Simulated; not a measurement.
# Pd(111) / 5.5 Å vacuum / Au(111) under bias, part 2 of 2

Aim: the current through Pd(111) / 5.5 Å vacuum / Au(111) against voltage, with the density solved under bias.

unnamed code; plane-wave DFT, PBE, PAW files; density and current solved under bias between two reservoirs (Landauer), atoms on ideal sites; PAW set soft_1.

So far. Step 2 (Current against voltage): The biased cycles converged, and the potential of a lead differs from one period to the next by at most 70 meV, more than the few hundredths of an eV wanted.

### Step 4. The same junction, with changed settings

The run is repeated with changed settings as a check of sensitivity.

This step: plane-wave DFT, PBE, PAW files; density and current solved under bias between two reservoirs (Landauer), atoms on ideal sites; changed: output.current_voltage.kmesh = [9, 9]; PAW set soft_1.

Contents of input.yaml:

```yaml
crystal:
  lattice:
    - [2.7505039575, 0.0, 0.0]
    - [-1.3752519787, 2.3820063004, 0.0]
    - [0.0, 0.0, 65.2520283101]
  atoms:
    - { symbol: Pd, position: [0.0, 0.0, 0.1072763588] }
    - { symbol: Pd, position: [0.3333333333, 0.6666666667, 0.1416933284] }
    - { symbol: Pd, position: [0.6666666667, 0.3333333333, 0.1761102981] }
    - { symbol: Pd, position: [0.0, 0.0, 0.2105272677] }
    - { symbol: Pd, position: [0.3333333333, 0.6666666667, 0.2449442373] }
    - { symbol: Pd, position: [0.6666666667, 0.3333333333, 0.279361207] }
    - { symbol: Pd, position: [0.0, 0.0, 0.3137781766] }
    - { symbol: Pd, position: [0.3333333333, 0.6666666667, 0.3481951462] }
    - { symbol: Pd, position: [0.6666666667, 0.3333333333, 0.3826121159] }
    - { symbol: Pd, position: [0.0, 0.0, 0.4170290855] }
    - { symbol: Pd, position: [0.3333333333, 0.6666666667, 0.4514460551] }
    - { symbol: Au, position: [0.0, 0.0, 0.5357346228] }
    - { symbol: Au, position: [0.3333333333, 0.6666666667, 0.5754000693] }
    - { symbol: Au, position: [0.6666666667, 0.3333333333, 0.6150655158] }
    - { symbol: Au, position: [0.0, 0.0, 0.6547309622] }
    - { symbol: Au, position: [0.3333333333, 0.6666666667, 0.6943964087] }
    - { symbol: Au, position: [0.6666666667, 0.3333333333, 0.7340618552] }
    - { symbol: Au, position: [0.0, 0.0, 0.7737273017] }
    - { symbol: Au, position: [0.3333333333, 0.6666666667, 0.8133927482] }
    - { symbol: Au, position: [0.6666666667, 0.3333333333, 0.8530581947] }
    - { symbol: Au, position: [0.0, 0.0, 0.8927236412] }
kpoints:
  mp_grid: { grid: [8, 8, 1] }
hamiltonian:
  xc: pbe
  pseudopotentials: { kind: paw, paw: { folder: soft_1 } }
scf:
  occupations: { method: fermi_dirac, width: 0.1 }
  max_iter: 80
output:
  current_voltage:
    leads: [[4, 5], [15, 16]]
    bias: [0.8, -0.8, 1.6, -1.6]
    kmesh: [9, 9]
    de: 0.036
    electrode_ends: [10, 11]
  write_potential: true
  write_density: true
  volumetric_format: npy
```

Command:

```sh
$ dft run input.yaml --threads 4 --pin off --max-ram 15360MiB --backend cpu --events-out ev --progress --plain --runs-dir out
```

Numbers of over 12 decimals in the logs are rounded to 6 here.

Log:

```text
[...]
Crystal: 21 atoms, lattice volume = 427.513 Å³
Basis set: ecut = 420 eV, 8373 PW (Γ)
Bands: 233, of which v1, the nominal top of the filled ones, is band 194 counted from 1 (193 counted from 0)
Symmetry: 6 space group operations
[...]
k-points: 10 of 64 (time reversal used)
[...]
SCF iter   1: F=—  HF=-208227.805402 eV  |F-HF|=—  |Δ(HF+E_count)|=         —  Δρ=1.33e-1  dr2=2.57e3  ethr=3.10e-3  ⟨swp⟩=5.8  Hψ=8331  notcnv=0  defer=99
[...]
SCF iter  14: F=-208211.838296 eV  HF=-208211.838296 eV  |F-HF|=2.78e-8  |Δ(HF+E_count)|=   3.52e-9  Δρ=1.67e-6  dr2=3.03e-8  ethr=2.58e-11  ⟨swp⟩=2.4  Hψ=4562  notcnv=0
SCF 1 converged in 14 iterations: F = -208211.838296 eV  dr2 = 3.03e-8
[...]
bias +0 V, iteration  1: dr2 1.45e-1 eV, mean Fermi level 14.5901 eV
bias +0 V, iteration  2: dr2 4.11e-3 eV, mean Fermi level 14.5880 eV
bias +0 V, iteration  3: dr2 1.88e-3 eV, mean Fermi level 14.5913 eV
bias +0 V, iteration  4: dr2 2.10e-4 eV, mean Fermi level 14.5907 eV
bias +0 V, iteration  5: dr2 5.50e-5 eV, mean Fermi level 14.5909 eV
bias +0 V, iteration  6: dr2 7.18e-6 eV, mean Fermi level 14.5909 eV
bias +0 V, iteration  7: dr2 1.38e-6 eV, mean Fermi level 14.5909 eV
bias +0 V, iteration  8: dr2 1.29e-7 eV, mean Fermi level 14.5909 eV
bias +0 V, iteration  9: dr2 3.12e-8 eV, mean Fermi level 14.5909 eV
bias +0.8 V, iteration  1: dr2 2.27e2 eV, mean Fermi level 14.2658 eV
bias +0.8 V, iteration  2: dr2 9.64e1 eV, mean Fermi level 14.4246 eV
bias +0.8 V, iteration  3: dr2 1.19e0 eV, mean Fermi level 14.6336 eV
bias +0.8 V, iteration  4: dr2 5.23e-1 eV, mean Fermi level 14.5909 eV
bias +0.8 V, iteration  5: dr2 2.19e-2 eV, mean Fermi level 14.5945 eV
bias +0.8 V, iteration  6: dr2 2.38e-4 eV, mean Fermi level 14.5943 eV
bias +0.8 V, iteration  7: dr2 8.67e-4 eV, mean Fermi level 14.5939 eV
bias +0.8 V, iteration  8: dr2 2.81e-4 eV, mean Fermi level 14.5938 eV
bias +0.8 V, iteration  9: dr2 1.84e-4 eV, mean Fermi level 14.5941 eV
bias +0.8 V, iteration 10: dr2 2.50e-5 eV, mean Fermi level 14.5940 eV
bias +0.8 V, iteration 11: dr2 2.18e-6 eV, mean Fermi level 14.5940 eV
bias +0.8 V, iteration 12: dr2 7.39e-8 eV, mean Fermi level 14.5940 eV
bias -0.8 V, iteration  1: dr2 8.62e-3 eV, mean Fermi level 14.5880 eV
bias -0.8 V, iteration  2: dr2 1.05e-2 eV, mean Fermi level 14.5868 eV
bias -0.8 V, iteration  3: dr2 8.13e-5 eV, mean Fermi level 14.5876 eV
bias -0.8 V, iteration  4: dr2 9.58e-6 eV, mean Fermi level 14.5882 eV
bias -0.8 V, iteration  5: dr2 8.12e-6 eV, mean Fermi level 14.5883 eV
bias -0.8 V, iteration  6: dr2 3.58e-7 eV, mean Fermi level 14.5884 eV
bias -0.8 V, iteration  7: dr2 1.86e-7 eV, mean Fermi level 14.5883 eV
bias -0.8 V, iteration  8: dr2 3.00e-8 eV, mean Fermi level 14.5884 eV
bias +1.6 V, iteration  1: dr2 2.23e-2 eV, mean Fermi level 14.5976 eV
bias +1.6 V, iteration  2: dr2 9.18e-3 eV, mean Fermi level 14.5979 eV
bias +1.6 V, iteration  3: dr2 1.00e-3 eV, mean Fermi level 14.5991 eV
bias +1.6 V, iteration  4: dr2 6.63e-5 eV, mean Fermi level 14.5990 eV
bias +1.6 V, iteration  5: dr2 1.29e-4 eV, mean Fermi level 14.5989 eV
bias +1.6 V, iteration  6: dr2 4.17e-6 eV, mean Fermi level 14.5989 eV
bias +1.6 V, iteration  7: dr2 1.17e-6 eV, mean Fermi level 14.5989 eV
bias +1.6 V, iteration  8: dr2 1.98e-7 eV, mean Fermi level 14.5989 eV
bias +1.6 V, iteration  9: dr2 5.09e-8 eV, mean Fermi level 14.5989 eV
bias -1.6 V, iteration  1: dr2 4.33e-2 eV, mean Fermi level 14.5844 eV
bias -1.6 V, iteration  2: dr2 3.23e-3 eV, mean Fermi level 14.5855 eV
bias -1.6 V, iteration  3: dr2 8.23e-4 eV, mean Fermi level 14.5877 eV
bias -1.6 V, iteration  4: dr2 5.45e-4 eV, mean Fermi level 14.5876 eV
bias -1.6 V, iteration  5: dr2 1.30e-4 eV, mean Fermi level 14.5882 eV
bias -1.6 V, iteration  6: dr2 1.63e-5 eV, mean Fermi level 14.5880 eV
bias -1.6 V, iteration  7: dr2 1.31e-6 eV, mean Fermi level 14.5882 eV
bias -1.6 V, iteration  8: dr2 2.03e-7 eV, mean Fermi level 14.5881 eV
bias -1.6 V, iteration  9: dr2 2.39e-8 eV, mean Fermi level 14.5881 eV
transmission: 41 of 396 steps passed
transmission: 80 of 396 steps passed
[...]
transmission: 420 of 420 steps passed
[...]
SCF converged after 14 iterations
Free energy (F): -208211.838296 eV
[...]
Internal energy: -208211.035761 eV  (E = F + TS)
E sigma→0 (E₀):  -208211.437028 eV
Entropy (-TS):   -0.802536 eV (-38.216 meV/atom)
Fermi energy:    14.584922 eV
[...]
--- Band table (eV; the first three rows and the last of 10) ---
  k-point 0: bands = [... 190 lower, 13.3249, 13.3249, 13.4101, 13.4370, 13.4370, 13.5535, 13.6146, 13.6146, ... 35 higher]
  k-point 1: bands = [... 190 lower, 13.2440, 13.3543, 13.3936, 13.4342, 13.4791, 13.5085, 13.6456, 13.6538, ... 35 higher]
  k-point 2: bands = [... 190 lower, 13.4669, 13.5558, 13.5784, 13.6491, 13.6930, 13.7899, 13.9136, 14.0492, ... 35 higher]
  k-point 9: bands = [... 190 lower, 17.2833, 17.4560, 17.4642, 17.7140, 17.7909, 18.1203, 18.1868, 18.5686, ... 35 higher]
--- Current–voltage curve ---
[...]
electrodes : end at 29.46 and 34.96 Å
  density    : 261 bands, filled at a thermal energy of 1.000e-1 eV; current at 300 K
[...]
+0      0.0000e0                   -             0.0000e0        0.0000e0     +0.000            0.00e0           68.2   9
      +0.8     4.4408e-7                   -            4.4321e-7       1.3806e-8     +0.791           1.01e-2           66.4   12
      -0.8    -4.6922e-7                   -           -4.6921e-7      8.0460e-12     -0.796          -1.03e-2           69.6   8
      +1.6     9.6230e-7                   -            9.6418e-7      8.0359e-10     +1.586           2.05e-2           66.2   9
      -1.6    -1.1089e-6                   -           -1.1088e-6      1.8987e-11     -1.589          -1.97e-2           70.2   9
  At 0 V the conductance is 4.7509e-7 S, 7.2514e12 S/m².
```

The job ended after 9.4 min (4 threads of Arm Neoverse V1, shared host; peak memory 2.8 GiB; 35 min of CPU time).

Residual by cycle:

cycle, log10 residual and a bar from the least value:
```
        1        3.4 ##############################
        2        1.9 ##########################
        3        1.6 #########################
        5       -0.9 ##################
        6       -0.8 ##################
        7       -1.6 ################
        8       -2.2 ##############
        9       -3.2 ############
       10       -4.2 #########
       12       -6.2 ####
       13       -7.0 ##
       14       -7.5
```

The run finished with changed settings (output.current_voltage.kmesh = [9, 9]); it serves as a test.

The two runs compared:

```csv
quantity,this run,sound run,difference
conductance at 0 V (S/m²),7.251e12,8.540e12,-1.3e12
conductance at 0 V per cell (G₀),0.0061317,0.0072211,-0.00109
current at 0.8 V (A),4.441e-7,4.797e-7,-3.6e-8
current at -0.8 V (A),-4.692e-7,-4.689e-7,-2.7e-10
current at 1.6 V (A),9.623e-7,1.020e-6,-5.7e-8
current at -1.6 V (A),-1.109e-6,-1.104e-6,-5.2e-9
"I/V at the lowest positive bias, per cell (G₀)",0.0071643,0.0077382,-5.7e-4
```

One result that differs is the conductance at 0 V per cell, 0.00613 G₀ against 0.00722 G₀.

### Step 5. Results

| Property | Result |
| --- | --- |
| conductance at 0 V | 8.5e12 S/m² |
| current density at -1.6 V | -1.68e13 A/m² |
| current density at -0.8 V | -7.16e12 A/m² |
| current density at 0.8 V | 7.32e12 A/m² |
| current density at 1.6 V | 1.56e13 A/m² |
| voltage drop at 1.6 V | 1.59 V |

**Reading.** The junction passes 1.6e13 A/m² at 1.6 V and has a conductance of 8.5e12 S/m² at 0 V. With 0.0072 G0 per surface cell the junction is in the tunnelling regime. 99.1 % of the bias falls between the cuts in the two leads at 1.6 V, the rest at the reservoirs. From 0.8 to 1.6 V in size, I/V changes by a factor of 1.1 on the positive branch (near linear) and 1.2 on the negative one (superlinear). At ±1.6 V the two directions differ by 8.2 % (15 % on the half mesh), too little to show a rectification. The leads' potential fails to repeat by up to 70 meV, more than the few hundredths of an eV wanted. On every other k-point the current differs by up to 7.4 % (at 0.8 V), a sign, though no proof, that the mesh serves. Spin-orbit coupling is left out, which matters for Au. Au(111) is compressed by 4.6 % in plane to fit Pd(111), at its own atomic volume.

[Logs are printed without paths, hosts, clocks, repeated set-up lines and the standing remarks that a program may print on its own settings, such as how far it seeks lower states.]

[Hosts, paths, dates, database ids (printed as entryN), source tags and the programs' standing remarks are cut or masked in the printed files.]
